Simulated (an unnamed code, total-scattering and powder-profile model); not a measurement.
## Mn4VBi: G(r) from the structure

Space group P4mm (no. 99), a = 3.7242 Å, c = 7.0608 Å.

| site | atom | x | y | z |
| --- | --- | --- | --- | --- |
| 1a | Bi | 0 | 0 | 0.7360 |
| 1a | Mn | 0 | 0 | 0.3336 |
| 1b | Mn | 1/2 | 1/2 | 0.6008 |
| 2c | Mn | 0 | 1/2 | 0.0362 |
| 1b | V | 1/2 | 1/2 | 0.2651 |

A made-up structure: cell and coordinates come from a PBE relaxation of a made-up starting structure.

G(r) = 4πr[ρ(r) − ρ₀] is calculated in real space: each pair gives a Gaussian of variance (Ui + Uj)(1 − δ₂/r² + Qbroad²r²) and weight bi bj/⟨b⟩², damped by exp(−(Qdamp r)²/2) and cut at Qmax. Settings: X-ray weights (bi = Z), Uiso Bi 0.0055, Mn 0.0078, V 0.009 Å², Qmax 20 Å⁻¹, Qdamp 0.04 Å⁻¹, Qbroad 0.02 Å⁻¹, δ₂ 2.5 Å², r up to 10.0 Å.

Q: Where are the maxima of G(r), and which pairs make the first ones?

| maximum (Å) | G (Å⁻²) | heaviest pairs near it |
| --- | --- | --- |
| 2.80 | 6.8 | Bi–Mn 2.801 to 2.841 Å, 9 per Bi on average; Mn–Mn 2.633 to 2.807 Å, 4 per Mn on average; Mn–V 2.677 Å, 1 per Mn on average |
| 3.24 | -1.5 | Mn–Mn 3.239 Å, 2 per Mn on average |
| 3.71 | 3.1 | Bi–Bi 3.724 Å, 4 per Bi on average; Mn–Mn 3.595 to 3.724 Å, 6 per Mn on average |

Weights bi bj/⟨b⟩² an atom pair: Bi–Bi 5.84, Bi–Mn 1.76, Bi–V 1.62, Mn–Mn 0.53, Mn–V 0.49, V–V 0.45.

Further pairs under 3.3 Å, not among the heaviest above: Mn–V 2.370 Å, 0.2 per Mn; Mn–V 2.466 Å, 1 per Mn.

Maxima of clear prominence from the shortest distance on, r in Å (G in Å⁻²): 2.80 (6.8), 3.24 (-1.5), 3.71 (3.1), 4.64 (4.3), 5.26 (2.3), 5.95 (3.8), 6.98 (2.5), 7.46 (-0.7), 7.95 (5.2), 8.38 (3.4), 8.77 (2.2), 9.51 (1.8).

The run (unnamed code, cell relaxation, PBE, spin-polarised, Mn4VBi, 6 atoms, k-mesh 7×7×4, cutoff 420 eV) took 3.8 min on 4 threads of Arm Neoverse V1, shared host.

[A formula made up here can match a known compound.]
